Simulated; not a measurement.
# Magnetic state of 1 ML Cr on Cu(001), 2 substrate layers from several starts

A self-consistent run ends on one state, which hangs on the start. Several orders of 1 ML Cr on Cu(001), 2 substrate layers are therefore started and their energies compared.

Main program and level: unnamed code; PBE; plane-wave spin-polarised DFT, collinear, PAW, relaxation of atoms; PAW set soft_1.

Most raw output is cut from this account.

In doubt: warnings of the run leave room for a lower electronic state (step 2), so energies may not be the lowest and differences between runs may mislead.

## 1. Set-up

The cell holds 3 atoms: 2 Cu and 1 Cr. Its edges and angles: a = 2.556 Å, b = 2.556 Å, c = 17.618 Å, α = 90.0°, β = 90.0°, γ = 90.0°. pseudomorphic film on the measured substrate lattice, hard-sphere layer spacings, unrelaxed, 14 A of vacuum. Vacuum lies along c.

## 2. Coarse relaxation

The free atoms are relaxed at fixed cell.

File input.yaml:

```yaml
crystal:
  lattice:
    - [2.556191, 0.0, 0.0]
    - [0.0, 2.556191, 0.0]
    - [0.0, 0.0, 17.617692]
  atoms:
    - { symbol: Cu, position: [0.0, 0.0, 0.397328] }
    - { symbol: Cu, position: [0.5, 0.5, 0.499924] }
    - { symbol: Cr, position: [0.0, 0.0, 0.602672], spin: 2.5 }
magnetization:
  spin_polarized: true
kpoints:
  mp_grid: { grid: [10, 10, 1] }
hamiltonian:
  xc: pbe
  pseudopotentials: { kind: paw, paw: { folder: soft_1 } }
scf:
  occupations: { method: fermi_dirac, width: 0.05 }
  lower_state_search: "off"
relax:
  adjacent_minimum: "off"
  f_tol: 0.05
  max_steps: 40
```

Launch:

```console
$ dft run input.yaml --threads 4 --pin off --max-ram 8192MiB --backend cpu --events-out ev --progress --plain --runs-dir out
```

It took 63 s on 4 threads of Arm Neoverse V1, shared host; peak memory 0.6 GiB.

The steps of the relaxation:

```
step  energy less that of the first step (eV)  largest force component (eV/Å)
   1                                   0.0000                          0.2517
   2                                  -0.0034                          0.1331
   3                                  -0.0046                          0.0104
```

Forces are held to the 8 operations that the run works with; a distortion that breaks them can't arise in this run.

The atoms that moved most (Å):

```
atom     dx     dy      dz  length
 Cr3  0.000  0.000   0.023   0.023
 Cu2  0.000  0.000  -0.018   0.018
 Cu1  0.000  0.000  -0.005   0.005
```

The relaxed structure:

```
Cu Cr
1.0
     2.55619    0.00000    0.00000
     0.00000    2.55619    0.00000
     0.00000    0.00000   17.61769
Cu Cr
2 1
Cartesian
  0.0000 0.0000 6.9948
  1.2781 1.2781 8.7895
  0.0000 0.0000 10.6409
```

The relaxation ends 1.5 meV an atom lower, with a largest force component of 0.010 eV/Å.

## 3. Relaxation

Starting from the last geometry, the atoms are relaxed further.

input.yaml, the sections that differ from step 2:

```yaml
crystal:
  lattice:
    - [2.556191, 0.0, 0.0]
    - [0.0, 2.556191, 0.0]
    - [0.0, 0.0, 17.617692]
  atoms:
    - { symbol: Cu, position: [0.0, 0.0, 0.39703302] }
    - { symbol: Cu, position: [0.5, 0.5, 0.49890207] }
    - { symbol: Cr, position: [0.0, 0.0, 0.60398891], spin: 2.5 }
kpoints:
  mp_grid: { grid: [14, 14, 1] }
relax:
  adjacent_minimum: "off"
  f_tol: 0.01
  max_steps: 60
# magnetization, hamiltonian, scf: as in step 2
```

Wall time 36 s (4 threads); peak memory 0.48 GiB; 2.3 min of CPU time.

Relaxation path:

```
step  energy less that of the first step (eV)  largest force component (eV/Å)
   1                                   0.0000                          0.1018
   2                                  -0.0006                          0.0558
   3                                  -0.0008                          0.0041
   4                                  -0.0008                          0.0040
```

Forces are held to the 8 operations that the run works with; a distortion that breaks them can't arise in this run.

The atoms that moved most (Å):

```
atom     dx     dy      dz  length
 Cr3  0.000  0.000   0.010   0.010
 Cu2  0.000  0.000  -0.008   0.008
```

The relaxed structure:

```xyz
3
Lattice="2.5562 0.0000 0.0000 0.0000 2.5562 0.0000 0.0000 0.0000 17.6177" Properties=species:S:1:pos:R:3
Cu    0.0000    0.0000    6.9927
Cu    1.2781    1.2781    8.7813
Cr    0.0000    0.0000   10.6511
```

The relaxation ends 0.3 meV an atom lower, with a largest force component of 0.0040 eV/Å.

## 4. Start 1: ferro +

The density is converged from the given moments; the state reached depends on that start.

All moments start parallel, the simplest order.

input.yaml, the sections that differ from step 3:

```yaml
crystal:
  lattice:
    - [2.556191, 0.0, 0.0]
    - [0.0, 2.556191, 0.0]
    - [0.0, 0.0, 17.617692]
  atoms:
    - { symbol: Cu, position: [0.0, 0.0, 0.39691616] }
    - { symbol: Cu, position: [0.5, 0.5, 0.49843701] }
    - { symbol: Cr, position: [0.0, 0.0, 0.60457084], spin: 2.5 }
scf:
  occupations: { method: fermi_dirac, width: 0.05 }
checkpoint:
  write: ground.run
  compress: false
  write_wavefunctions: false
  write_every: 100000
# magnetization, kpoints, hamiltonian: as in step 3
# relax: removed
```

The job ended after 34 s (4 threads; peak memory 0.8 GiB; 2.2 min of CPU time).

Site moment by atom:

```
atom  site moment (μB)
 Cu1            -0.004
 Cu2             0.026
 Cr3             0.902
```

The run ends ferromagnetic, with moments up to 0.902 μB.

## 5. Order 2, typed as antiferro q=(1/2,1/2,0) +−

Wavevectors q are in fractions of the reciprocal vectors of the first cell as typed.

Now an order with opposed moments, at the same cutoff and smearing.

The cell is doubled to 6 atoms to hold this order.

input.yaml, the sections that differ from step 4:

```yaml
crystal:
  lattice:
    - [5.112382, 0.0, 0.0]
    - [2.556191, 2.556191, 0.0]
    - [0.0, 0.0, 17.617692]
  atoms:
    - { symbol: Cu, position: [0.0, 0.0, 0.39691616] }
    - { symbol: Cu, position: [0.5, 0.0, 0.39691616] }
    - { symbol: Cu, position: [0.0, 0.5, 0.49843701] }
    - { symbol: Cu, position: [0.5, 0.5, 0.49843701] }
    - { symbol: Cr, position: [0.0, 0.0, 0.60457084], spin: 2.5 }
    - { symbol: Cr, position: [0.5, 0.0, 0.60457084], spin: -2.5 }
kpoints:
  mp_grid: { grid: [7, 14, 1] }
# magnetization, hamiltonian, scf, checkpoint: as in step 4
```

Wall time 12 s (4 threads); peak memory 0.81 GiB.

Site moment by atom:

```
atom  site moment (μB)
 Cu1             -0.03
 Cu2              0.03
 Cu3              0.00
 Cu4              0.00
 Cr5              2.90
 Cr6             -2.90
```

The run ends antiferromagnetic, with moments up to 2.90 μB, 191 meV an atom below the first run in free energy.

## 6. Run 3 (antiferro q=(0,1/2,0) +−)

A self-consistent run from these starting moments shows which magnetic state they lead to.

This order needs a doubled cell of 6 atoms.

This run holds the same structure in another cell (a 5.112 → 2.556 Å, b 3.615 → 5.112 Å, γ 45.0 → 90.0°).

input.yaml, the sections that differ from step 5:

```yaml
crystal:
  lattice:
    - [2.556191, 0.0, 0.0]
    - [0.0, 5.112382, 0.0]
    - [0.0, 0.0, 17.617692]
  atoms:
    - { symbol: Cu, position: [0.0, 0.0, 0.39691616] }
    - { symbol: Cu, position: [0.0, 0.5, 0.39691616] }
    - { symbol: Cu, position: [0.5, 0.25, 0.49843701] }
    - { symbol: Cu, position: [0.5, 0.75, 0.49843701] }
    - { symbol: Cr, position: [0.0, 0.0, 0.60457084], spin: 2.5 }
    - { symbol: Cr, position: [0.0, 0.5, 0.60457084], spin: -2.5 }
kpoints:
  mp_grid: { grid: [14, 7, 1] }
# magnetization, hamiltonian, scf, checkpoint: as in step 5
```

Run time: 1.7 min. Hardware: 4 threads; peak memory 2.2 GiB.

Site moment by atom:

```
atom  site moment (μB)
 Cu1              0.01
 Cu2             -0.01
 Cu3              0.00
 Cu4              0.00
 Cr5              2.40
 Cr6             -2.40
```

The run ends antiferromagnetic, with moments up to 2.40 μB, 91.0 meV an atom below the first run in free energy.

## 7. The states side by side

Lowest of the starts tried; no proof of the ground state. Ranking, by row:

```
               typed order        final state  order kept  energy over the lowest (meV an atom)  energy (meV a magnetic atom)  largest moment (μB)  net moment (μB a cell)  atoms
antiferro q=(1/2,1/2,0) +-  antiferromagnetic         yes                                     0                             0                  2.9                       0      6
  antiferro q=(0,1/2,0) +-  antiferromagnetic         yes                                  99.9                         299.7                2.397                       0      6
                   ferro +      ferromagnetic         yes                                 190.9                         572.6                0.902                   1.057      3
```

## 8. Do the couplings give these energies?

Couplings from a run on the lowest state (constrained moments), the nearest shells, then any above a tenth of the largest J:

```
 pair  distance (Å)  mean J (meV)  range within the shell (meV)
Cr–Cr          2.56         -83.6                             0
Cr–Cr          3.62         -22.9                             0
Cr–Cr          5.11          6.95                             0
Cr–Cr          5.72         -2.33                             0
Cr–Cr          7.23         0.744                             0
```

With E = −Σ J e·e over ordered pairs, summed pair by pair out to 7.67 Å, the orders cost (meV a magnetic atom):

```
               typed order  self-consistent  from the couplings
antiferro q=(1/2,1/2,0) +-              0.0                 0.0
  antiferro q=(0,1/2,0) +-            299.7               179.4
                   ferro +            572.6               725.5
```

## 9. Outcome

```yaml
lowest_state_found: antiferromagnetic (typed antiferro q=(1/2,1/2,0) +−)
largest_site_moment_in_that_state: 2.90 μB
net_moment_a_cell_in_that_state: 0 μB
next_state: antiferromagnetic, 300 meV a magnetic atom higher
```

**Reading.** Of the runs that finished, the antiferromagnetic state from the start «antiferro q=(1/2,1/2,0) +−» lies lowest, with moments up to 2.90 μB, 300 meV a magnetic atom below the next, another antiferromagnetic state. The couplings rank the orders as the self-consistent runs do; the largest miss is 153 meV, on an order at 573 meV.

**Limits.** Only free energies at a smearing of 0.05 eV are compared; with states at the Fermi level the differences shift at zero width. Only 3 distinct collinear end states were compared; further patterns, canted and longer-period orders are not in the ranking.

[Logs and program files are shortened in this print: banners, set-up blocks, solver, clock and traceback lines can be left out without a mark of their own.]

[Logs are printed without paths, hosts, clocks, repeated set-up lines and the standing remarks that a program may print on its own settings, such as how far it seeks lower states.]

[Hosts, paths, dates, database ids (printed as entryN), source tags and the programs' standing remarks are cut or masked in the printed files.]

[Where a cell is said to come from a database of computed structures, the database is the Materials Project.]
